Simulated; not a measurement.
# Calculated records

## Relaxing random wurtzite alloy of AlN and GaN (72 atoms)

The cell holds 72 atoms: 27 Al, 36 N and 9 Ga. Cell: a = 9.394 Å, b = 9.394 Å, c = 10.066 Å, α = 90.0°, β = 90.0°, γ = 120.0°. It derives from AlN (wurtzite) and GaN, repeated 3×3×2. wurtzite AlN, 3 x 3 x 2 conventional cells, 9 of 36 Al sites given to Ga at random (x = 0.250), lattice by Vegard's rule (a = 3.131 A, c = 5.033 A), displaced by a Gaussian of 0.02 A; then relaxed.

| Property | Result |
| --- | --- |
| method | Kohn-Sham DFT, PBE, PAW (set soft_2), plane waves |
| program | unnamed code |
| settings of one run | cutoff 420 eV, 1×1×1 k-mesh, fixed occupations, threads 4, repeats 1×1×1, PAW set soft 2 |
| cost | 3 runs, 28 s in all on 4 threads of Arm Neoverse V1, shared host (the runs of this entry) |
| notes | One k-point samples the zone, so gaps and level spacings can miss the band edges. The host structure and its lattice constant were typed by rule, without a check against the phase diagram. |
| energy change in the relaxation | -19.42 meV/atom |
| r.m.s. displacement | 0.0485 Å |
| largest displacement | 0.0948 Å |
| free energy per atom | -867.5244 eV/atom |
| density | 4.016 g/cm³ |
| pressure | 4.376 GPa |
| r.m.s. force component | 0.01323 eV/Å |
| spacing of highest filled and lowest empty level | 3.484 eV |
| wall time of the 3 DFT runs | 28 s |

Relaxation lowers the energy by 19.4 meV/atom and moves atoms by 0.049 Å r.m.s.; the r.m.s. force component goes from 0.54 to 0.013 eV/Å. By the final cutoffs no bond was broken or made. First to last step the energy falls by 1.398 eV; the largest move, 0.09 Å, is that of N4.

[Hosts, paths, dates, database ids (printed as entryN), source tags and the programs' standing remarks are cut or masked in the printed files.]
